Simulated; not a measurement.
## H-BN-H chair monolayer in a perpendicular field

Aim: how the H-BN-H chair monolayer screens a field along its normal, and what the field does to its bands. A positive field points along +c.

Method: plane-wave DFT, PBE-D3(BJ), built-in PAW, in the first sound run; inputs show where later runs differ.

Report form: the programs' logs are mostly left out.

**1. Starting point**

The cell holds 4 atoms: 2 H, 1 N and 1 B. Cell: a = 2.557 Å, b = 2.557 Å, c = 36.387 Å, α = 90.0°, β = 90.0°, γ = 120.0°. Vacuum lies along c.

**2. Relaxing the slab**

The starting cell is a guess, so the in-plane lattice and the atoms are relaxed first, with the slab cut off from its images along the normal.

The input, input.yaml:

```yaml
crystal:
  lattice:
    - [2.5575, 0.0, 0.0]
    - [-1.27875, 2.2148599702, 0.0]
    - [0.0, 0.0, 36.3866666671]
  atoms:
    - { symbol: H, position: [0.6666666667, 0.3333333333, 0.4630817149] }
    - { symbol: "N", position: [0.6666666667, 0.3333333333, 0.4911139612] }
    - { symbol: B, position: [0.3333333333, 0.6666666667, 0.5053133016] }
    - { symbol: H, position: [0.3333333333, 0.6666666667, 0.5369182851] }
  periodic: [true, true, false]
kpoints:
  mp_grid: { grid: [12, 12, 1] }
hamiltonian:
  xc: pbe
  dispersion: d3bj
scf:
  occupations: { method: fermi_dirac, width: 0.05 }
  convergence: { dr2_threshold: 1.0e-09 }
relax:
  f_tol: 0.004
  max_steps: 90
  cell: {}
output:
  write_potential: true
  write_density: true
  volumetric_format: npy
```

Launch:

```sh
$ dft run input.yaml --threads 2 --pin off --max-ram 3072MiB --backend cpu --events-out ev --progress --plain --runs-dir out
```

Wall time 13 s (2 threads of AMD EPYC 7B13 (Zen 3), shared host); peak memory 0.47 GiB.

The steps of the relaxation:

| step | energy less that of the first step (eV) | largest force component (eV/Å) | volume (Å³) |
| --- | --- | --- | --- |
| 1 | 0.0000 | 1.2322 | 206.11 |
| 2 | -0.0333 | 0.3875 | 208.24 |
| 3 | -0.0378 | 0.0333 | 209.97 |
| 4 | -0.0377 | 0.0034 | 210.18 |
| 5* | -0.0401 | 0.0048 | 210.18 |
| 6 | -0.0400 | 0.0036 | 210.33 |
| 7* | -0.0400 | 0.0036 | 210.33 |

Relaxation steps marked * repeat the geometry before them on a plane-wave basis chosen anew for their cell, so energy and pressure can jump there.

The run keeps the 6 symmetry operations that it works with, so distortions that break them were not tested.

| cell as run | before | after | change |
| --- | --- | --- | --- |
| a (Å) | 2.557 | 2.584 | +1.0 % |
| b (Å) | 2.557 | 2.584 | +1.0 % |

The atoms that moved most (Å, along periodic axes as changes of fractional coordinates times the final cell, across vacuum about the mean position):

| atom | dx | dy | dz | length |
| --- | --- | --- | --- | --- |
| H4 | 0.000 | 0.000 | 0.039 | 0.039 |
| H1 | 0.000 | 0.000 | -0.022 | 0.022 |
| B3 | 0.000 | 0.000 | -0.009 | 0.009 |
| N2 | 0.000 | 0.000 | -0.008 | 0.008 |

Final coordinates:

```xyz
4
Lattice="2.5835 0.0000 0.0000 -1.2918 2.2374 0.0000 0.0000 0.0000 36.3867" Properties=species:S:1:pos:R:3
H     1.2918    0.7458   16.8278
N     1.2918    0.7458   17.8619
B     0.0000    1.4916   18.3780
H     0.0000    1.4916   19.5756
```

This step gave:

| Item | Value |
| --- | --- |
| gap on the k-mesh | 2.845 eV |

The lattice constant a goes from 2.557 to 2.584 Å.

**3. Single point, field 0, start network**

A sawtooth potential applies the field, turning back in the middle of the vacuum. With the dipole correction the typed value is the field outside the slab. The induced dipole is small, so the SCF threshold is tight.

The cell differs from the one that the last finished run ended in (c 36.387 → 20.748 Å).

The input, input.yaml:

```yaml
crystal:
  lattice:
    - [2.5835370283, 0.0, 0.0]
    - [-1.2917685142, 2.2374086981, 0.0]
    - [0.0, 0.0, 20.7477736882]
  atoms:
    - { symbol: H, position: [0.6666666667, 0.3333333333, 0.4337814811] }
    - { symbol: "N", position: [0.6666666667, 0.3333333333, 0.4836235261] }
    - { symbol: B, position: [0.3333333333, 0.6666666667, 0.5084968058] }
    - { symbol: H, position: [0.3333333333, 0.6666666667, 0.5662185189] }
kpoints:
  mp_grid: { grid: [18, 18, 1] }
  band_path:
    path: [[0, 0, 0], [0.5, 0, 0], [0.33333333, 0.33333333, 0], [0, 0, 0]]
    npoints: 16
hamiltonian:
  xc: pbe
  dispersion: d3bj
scf:
  occupations: { method: fermi_dirac, width: 0.05 }
  convergence: { dr2_threshold: 1.0e-10 }
efield:
  axis: 3
  dipole_correction: true
  ramp_position: 0.97
  ramp_width: 0.06
  amplitude: 0
output:
  dos: { projected: true, e_range: [-6, 5] }
  bader: true
  write_potential: true
  write_density: true
  volumetric_format: npy
  elf: true
```

It took 27 s on 2 threads; peak memory 0.46 GiB.

This step gave:

```
gap on the k-mesh                  : 2.847 eV
dipole along the normal            : -0.1419 e·Å
gap along the path                 : 2.847 eV
smallest direct gap along the path : 2.847 eV
step between the vacuum levels     : 4.442 eV
ionisation energy, upper face      : 8.200 eV
electron affinity, upper face      : 5.353 eV
ionisation energy, lower face      : 3.758 eV
gap, the smaller of path and mesh  : 2.847 eV
```

Running mean over a fixed 2.7 Å (it still follows the layers) of the planar mean; the ramp of the sawtooth is left out. The electron's electrostatic potential energy less the Fermi level by z:

z (Å), electron's electrostatic potential energy less the Fermi level (eV) and a bar from the least value:
```
      3.0       2.33 ####################
      3.5       2.33 ####################
      4.0       2.33 ####################
      4.5       2.33 ####################
      5.0       2.33 ####################
      5.5       2.33 ####################
      6.0       2.32 ####################
      6.5       2.30 ####################
      7.0       2.23 ####################
      7.5       1.87 ###################
      8.0       1.16 ##################
      8.5      -0.30 ##############
      9.0      -3.63 #######
      9.5      -6.37 #
     10.0      -6.83 
     10.5      -6.23 #
     11.0      -5.01 ####
     11.5      -1.70 ###########
     12.0       2.51 #####################
     12.5       4.95 ##########################
     13.0       5.85 ############################
     13.5       6.58 ##############################
     14.0       6.73 ##############################
     14.5       6.76 ##############################
     15.0       6.77 ##############################
     15.5       6.77 ##############################
     16.0       6.77 ##############################
     16.5       6.77 ##############################
     17.0       6.77 ##############################
     17.5       6.77 ##############################
```

The density of states has structure finer than the step of the table below, so its rows give means over 0.25 eV, whole bins alone (the curve runs from -6 to 3.4 eV). Peaks (eV: height): -3.020: 1.58, -2.720: 1.82, -2.090: 9.21.

Table of density of states by energy, zero at the Fermi level of the run, which the smearing sets inside the gap; means over each step:

energy (eV), density of states (states/eV a cell) and a bar:
```
    -5.75       0.47 ###
    -5.50       0.48 ###
    -5.25       0.50 ###
    -5.00       0.52 ###
    -4.75       0.54 ###
    -4.50       0.59 ####
    -4.25       0.67 ####
    -4.00       0.80 #####
    -3.75       1.00 ######
    -3.50       0.72 #####
    -3.25       0.67 ####
    -3.00       0.92 ######
    -2.75       1.03 #######
    -2.50       1.17 #######
    -2.25       1.91 ############
    -2.00       4.71 ##############################
    -1.75       0.47 ###
    -1.50       0.19 #
    -1.25       0.00 
    -1.00       0.00 
    -0.75       0.00 
    -0.50       0.00 
    -0.25       0.00 
     0.00       0.00 
     0.25       0.00 
     0.50       0.00 
     0.75       0.00 
     1.00       0.00 
     1.25       0.00 
     1.50       0.21 #
     1.75       0.30 ##
     2.00       0.30 ##
     2.25       0.31 ##
     2.50       0.31 ##
     2.75       0.32 ##
     3.00       0.56 ####
     3.25       0.58 ####
```

Projected DOS per atom over height of the atomic layer and energy from the Fermi level. Layers: H N B H from below.

Ten even steps from '0' (0.00 states/eV) to '9' (1.38 states/eV), each cell a mean:
```
0000
0000
0000
0000
0000
0000
0000
0000
0000
0000
0000
0100
0398
0333
0211
0310
0410
0310
0310
0210
0200
0200
```
Columns: height of the atomic layer (Å) from 9 to 11.7 (not evenly spaced); rows upwards: energy from the Fermi level (eV) from -5.96 to 3.4.

Electronic bands along the path, in eV, zero at the Fermi level of the run, which the smearing sets inside the gap:

| point | band 2 | band 3 | band 4 | band 5 | band 6 | band 7 | band 8 | band 9 |
| --- | --- | --- | --- | --- | --- | --- | --- | --- |
| Γ | -9.68 | -3.12 | -1.43 | -1.43 | 1.42 | 2.86 | 4.30 | 5.97 |
| halfway | -8.70 | -5.36 | -2.76 | -2.42 | 2.90 | 4.63 | 6.00 | 7.45 |
| M | -9.21 | -6.98 | -3.77 | -2.09 | 6.03 | 7.37 | 8.16 | 9.67 |
| halfway | -8.82 | -6.83 | -5.32 | -1.97 | 6.80 | 7.63 | 9.12 | 10.51 |
| K | -7.93 | -7.34 | -6.52 | -1.86 | 7.44 | 8.06 | 9.54 | 10.72 |
| halfway | -8.43 | -5.74 | -3.78 | -2.25 | 3.38 | 5.23 | 6.58 | 8.02 |
| Γ | -9.68 | -3.12 | -1.43 | -1.43 | 1.42 | 2.86 | 4.30 | 5.97 |

Electrostatic potential energy in the ca plane at fractional y = 0.333, with atoms of H and N within 0.2 Å of it. With pseudopotentials it is smooth inside the atoms' cores, unlike the true potential.

Ten even steps from '0' (-32 eV) to '9' (3 eV), each cell a mean:
```
99999999999999998877623689999999999999999999
99999999999999998732100389999999999999999999
99999999999999988700000289999999999999999999
99999999999999998854200489999999999999999999
99999999999999998888744789999999999999999999
99999999999999999888876678999999999999999999
99999999999999999999886578999999999999999999
99999999999999999888877679999999999999999999
```
Columns run along c (16.0 Å, from fractional 0.11 to 0.88 of the cell; values clipped at the 3rd and 97th percentile), rows up along a (2.6 Å). Atoms in or near the plane, at fractional coordinates: H at (0.43, 0.67), N at (0.48, 0.67).

ELF in the ca plane at fractional y = 0.333, with atoms of H and N within 0.2 Å of it. It is the smooth field of the valence electrons, not physical close to the nuclei.

Values, 5 rows by 16 columns, each cell a mean:
```
0.00 0.00 0.00 0.00 0.00 0.01 0.30 0.83 0.71 0.52 0.13 0.03 0.00 0.00 0.00 0.00
0.00 0.00 0.00 0.00 0.00 0.02 0.50 0.98 0.49 0.45 0.02 0.01 0.00 0.00 0.00 0.00
0.00 0.00 0.00 0.00 0.00 0.01 0.28 0.79 0.71 0.52 0.19 0.06 0.00 0.00 0.00 0.00
0.00 0.00 0.00 0.00 0.00 0.00 0.03 0.13 0.39 0.40 0.72 0.30 0.01 0.00 0.00 0.00
0.00 0.00 0.00 0.00 0.00 0.00 0.03 0.13 0.40 0.41 0.73 0.28 0.01 0.00 0.00 0.00
```
Columns run along c (16.0 Å, from fractional 0.07 to 0.84 of the cell), rows up along a (2.6 Å). Atoms in or near the plane, at fractional coordinates: H at (0.43, 0.67), N at (0.48, 0.67).

Valence density in the ca plane at fractional y = 0.333, with atoms of H and N within 0.2 Å of it. It is the smooth field of the valence electrons, not physical close to the nuclei.

Values in e/Å³, 5 rows by 16 columns, each cell a mean:
```
0.0 0.0 0.0 0.0 0.0 0.0 0.0 0.4 1.8 0.8 0.1 0.0 0.0 0.0 0.0 0.0
0.0 0.0 0.0 0.0 0.0 0.0 0.0 0.9 3.0 1.2 0.0 0.0 0.0 0.0 0.0 0.0
0.0 0.0 0.0 0.0 0.0 0.0 0.0 0.3 1.6 0.8 0.1 0.0 0.0 0.0 0.0 0.0
0.0 0.0 0.0 0.0 0.0 0.0 0.0 0.1 0.4 0.4 0.2 0.0 0.0 0.0 0.0 0.0
0.0 0.0 0.0 0.0 0.0 0.0 0.0 0.1 0.4 0.4 0.2 0.0 0.0 0.0 0.0 0.0
```
Columns run along c (16.0 Å, from fractional 0.07 to 0.84 of the cell), rows up along a (2.6 Å). Atoms in or near the plane, at fractional coordinates: H at (0.43, 0.67), N at (0.48, 0.67).

The gap is 2.85 eV, with the valence edge 8.20 eV and the conduction edge 5.35 eV under the upper vacuum level.

**4. Atoms held, field 0.05 V/Å**

Changes to input.yaml since step 3:

```diff
@@ -26,6 +26,4 @@
   ramp_width: 0.06
-  amplitude: 0
+  amplitude: 0.05
 output:
-  dos: { projected: true, e_range: [-6, 5] }
-  bader: true
   write_potential: true
@@ -33,2 +31 @@
   volumetric_format: npy
-  elf: true
```

Wall time 3.5 s (2 threads); peak memory 0.42 GiB; 6.8 s of CPU time.

The dipole is -0.136 e·Å, 0.00551 e·Å from its value without field, and the gap 2.763 eV.

**5. Atoms held, field -0.05 V/Å**

Changes to input.yaml since step 4:

```diff
@@ -26,3 +26,3 @@
   ramp_width: 0.06
-  amplitude: 0.05
+  amplitude: -0.05
 output:
```

It took 3.5 s on 2 threads; peak memory 0.42 GiB.

The dipole is -0.147 e·Å, -0.00548 e·Å from its value without field, and the gap 2.927 eV.

**6. Atoms held, field 0.1 V/Å**

Changes to input.yaml since step 5:

```diff
@@ -24,5 +24,5 @@
   dipole_correction: true
-  ramp_position: 0.97
-  ramp_width: 0.06
-  amplitude: -0.05
+  ramp_position: 0.9041
+  ramp_width: 0.1918
+  amplitude: 0.1
 output:
```

Run time: 3.6 s. Hardware: 2 threads; peak memory 0.42 GiB.

The dipole is -0.131 e·Å, 0.0110 e·Å from its value without field, and the gap 2.676 eV.

**7. Atoms held, field 0.2 V/Å**

Changes to input.yaml since step 6:

```diff
@@ -26,3 +26,3 @@
   ramp_width: 0.1918
-  amplitude: 0.1
+  amplitude: 0.2
 output:
```

The job ended after 3.7 s (2 threads; peak memory 0.42 GiB; 7.1 s of CPU time).

The dipole is -0.120 e·Å, 0.0222 e·Å from its value without field, and the gap 2.478 eV.

**8. Single point, field 0.3 V/Å**

Changes to input.yaml since step 7:

```diff
@@ -24,6 +24,8 @@
   dipole_correction: true
-  ramp_position: 0.9041
-  ramp_width: 0.1918
-  amplitude: 0.2
+  ramp_position: 0.9006
+  ramp_width: 0.1987
+  amplitude: 0.3
 output:
+  dos: { projected: true, e_range: [-6, 5] }
+  bader: true
   write_potential: true
@@ -31 +33,2 @@
   volumetric_format: npy
+  elf: true
```

Wall time 28 s (2 threads); peak memory 0.42 GiB.

The dipole is -0.108 e·Å, 0.0334 e·Å from its value without field, and the gap 2.244 eV.

**9. Response, atoms held**

This step: plane-wave DFT, PBE-D3(BJ), built-in PAW; response to a field along the normal, atoms held.

The dipoles give the slope, and the difference of two potentials shows where the field is screened.

This step gave:

```
equivalent conductor thickness p/(ε₀AE) : 3.447 Å
distance between the outer atoms        : 2.748 Å
```

Dipole of the cell against applied field:

| applied field (V/Å) | dipole of the cell (e·Å) |
| --- | --- |
| -0.050 | -0.147 |
| 0.000 | -0.142 |
| 0.050 | -0.136 |
| 0.100 | -0.131 |
| 0.200 | -0.120 |
| 0.300 | -0.108 |

Local field over the applied field, running mean. From the potentials at -0.05 and 0.05 V/Å; running mean over 2.5 Å. Local field over applied field against z:

z (Å), local field over applied field and a bar from the least value:
```
     4.03      1.000 ##############################
     4.47      0.999 ##############################
     4.90      0.998 ##############################
     5.33      0.996 ##############################
     5.76      0.990 ##############################
     6.20      0.979 #############################
     6.63      0.955 ############################
     7.06      0.908 ###########################
     7.49      0.823 ########################
     7.92      0.693 ###################
     8.36      0.548 ##############
     8.79      0.409 #########
     9.22      0.274 ####
     9.65      0.195 #
    10.09      0.156 
    10.66      0.164 
    11.09      0.232 ###
    11.53      0.355 #######
    11.96      0.488 ############
    12.39      0.612 ################
    12.82      0.754 #####################
    13.26      0.878 ##########################
    13.69      0.950 ############################
    14.12      0.981 #############################
    14.55      0.994 ##############################
    14.98      0.998 ##############################
    15.42      0.999 ##############################
    15.85      1.000 ##############################
    16.28      1.000 ##############################
    16.71      1.000 ##############################
```

Electrons, planar mean, per unit field. Induced electron density against z:

z (Å), induced electron density (e/Å³ per V/Å) and a bar from the least value:
```
     4.03    0.00000 ################
     4.47    0.00000 ################
     4.90    0.00001 ################
     5.33    0.00002 ################
     5.76    0.00005 ################
     6.20    0.00010 #################
     6.63    0.00023 #################
     7.06    0.00047 ##################
     7.49    0.00095 ####################
     7.92    0.00181 #######################
     8.36    0.00307 ############################
     8.79    0.00364 ##############################
     9.22    0.00099 ####################
     9.65   -0.00047 ##############
    10.09    0.00200 ########################
    10.66   -0.00234 #######
    11.09    0.00188 #######################
    11.53   -0.00097 #############
    11.96   -0.00430 
    12.39   -0.00317 ####
    12.82   -0.00151 ###########
    13.26   -0.00060 ##############
    13.69   -0.00022 ###############
    14.12   -0.00007 ################
    14.55   -0.00002 ################
    14.98   -0.00001 ################
    15.42    0.00000 ################
    15.85    0.00000 ################
    16.28    0.00000 ################
    16.71    0.00000 ################
```

The smaller of the gaps on the path and on the k-mesh, counted as 0 under 0.03 eV. Gap against applied field:

| applied field (V/Å) | gap (eV) |
| --- | --- |
| -0.050 | 2.93 |
| 0.000 | 2.85 |
| 0.050 | 2.76 |
| 0.100 | 2.68 |
| 0.200 | 2.48 |
| 0.300 | 2.24 |

By hand: between -0.05 and 0.05 V/Å the dipole changes by 0.01099 e·Å, a slope of 0.1099 e·Å²/V. A perfect conductor of thickness t has p = ε₀AEt, so t = 180.95 × 0.1099 / 5.780 = 3.44 Å (e/ε₀ = 180.95 V·Å, A in Å²).

The induced dipole is that of a conductor 3.45 Å thick.

**10. Same geometry, cutoff 420 eV, functional LDA**

This step: plane-wave DFT, LDA, built-in PAW.

The geometry is kept and the functional is LDA; other changes against the main runs: SCF threshold 1.0e-10 → 1.0e-09 eV, k-mesh 18×18×1 → 12×12×1 and no dispersion term, which doesn't act on the electrons.

The input, input.yaml:

```yaml
crystal:
  lattice:
    - [2.5835370283, 0.0, 0.0]
    - [-1.2917685142, 2.2374086981, 0.0]
    - [0.0, 0.0, 20.7477736882]
  atoms:
    - { symbol: H, position: [0.6666666667, 0.3333333333, 0.4337814811] }
    - { symbol: "N", position: [0.6666666667, 0.3333333333, 0.4836235261] }
    - { symbol: B, position: [0.3333333333, 0.6666666667, 0.5084968058] }
    - { symbol: H, position: [0.3333333333, 0.6666666667, 0.5662185189] }
kpoints:
  mp_grid: { grid: [12, 12, 1] }
hamiltonian:
  xc: lda
scf:
  occupations: { method: fermi_dirac, width: 0.05 }
  convergence: { dr2_threshold: 1.0e-09 }
efield:
  axis: 3
  dipole_correction: true
  ramp_position: 0.9041
  ramp_width: 0.1918
  amplitude: 0.1
output:
  write_potential: true
  write_density: true
  volumetric_format: npy
```

Elapsed: 1.6 s, on 2 threads; peak memory 0.36 GiB.

This step gave:

```
dipole along the normal : -0.1287 e·Å
```

The dipole is -0.129 e·Å.

**11. Same geometry, cutoff 420 eV, functional LDA (run 2)**

The same run in the opposite field.

Changes to input.yaml since step 10:

```diff
@@ -22,3 +22,3 @@
   ramp_width: 0.1918
-  amplitude: 0.1
+  amplitude: -0.1
 output:
```

The job ended after 1.5 s (2 threads; peak memory 0.36 GiB).

The dipole is -0.151 e·Å.

**12. Response at this level**

This step: plane-wave DFT, LDA, built-in PAW; response to a field along the normal, atoms held.

The two signs of the field give the slope at this level.

Numbers from this step:

```
equivalent conductor thickness p/(ε₀AE) : 3.510 Å
```

The induced dipole is that of a conductor 3.51 Å thick.

**13. Same geometry, cutoff 420 eV, functional PBE**

This step: plane-wave DFT, PBE, built-in PAW.

The geometry is kept and the functional is PBE; other changes against the main runs: SCF threshold 1.0e-10 → 1.0e-09 eV, k-mesh 18×18×1 → 12×12×1 and no dispersion term, which doesn't act on the electrons.

Changes to input.yaml since step 11:

```diff
@@ -13,3 +13,3 @@
 hamiltonian:
-  xc: lda
+  xc: pbe
 scf:
@@ -22,3 +22,3 @@
   ramp_width: 0.1918
-  amplitude: -0.1
+  amplitude: 0.1
 output:
```

The job ended after 1.6 s (2 threads; peak memory 0.37 GiB; 3 s of CPU time).

The dipole is -0.131 e·Å.

(Part 1 of 2 ends here.)

[Logs are printed without paths, hosts, clocks, repeated set-up lines and the standing remarks that a program may print on its own settings, such as how far it seeks lower states.]

[Hosts, paths, dates, database ids (printed as entryN), source tags and the programs' standing remarks are cut or masked in the printed files.]

[Maps of the electrostatic potential energy from the program leave out the sawtooth potential of an applied field or a dipole correction, so their vacuum need not be flat; planar profiles and work functions include it.]

[The density of states shown here was stored with 400 of the rows of the run's finer table, so its peaks can read low, often by over a quarter, or be missed, and its means over a window can be off by a tenth or more.]
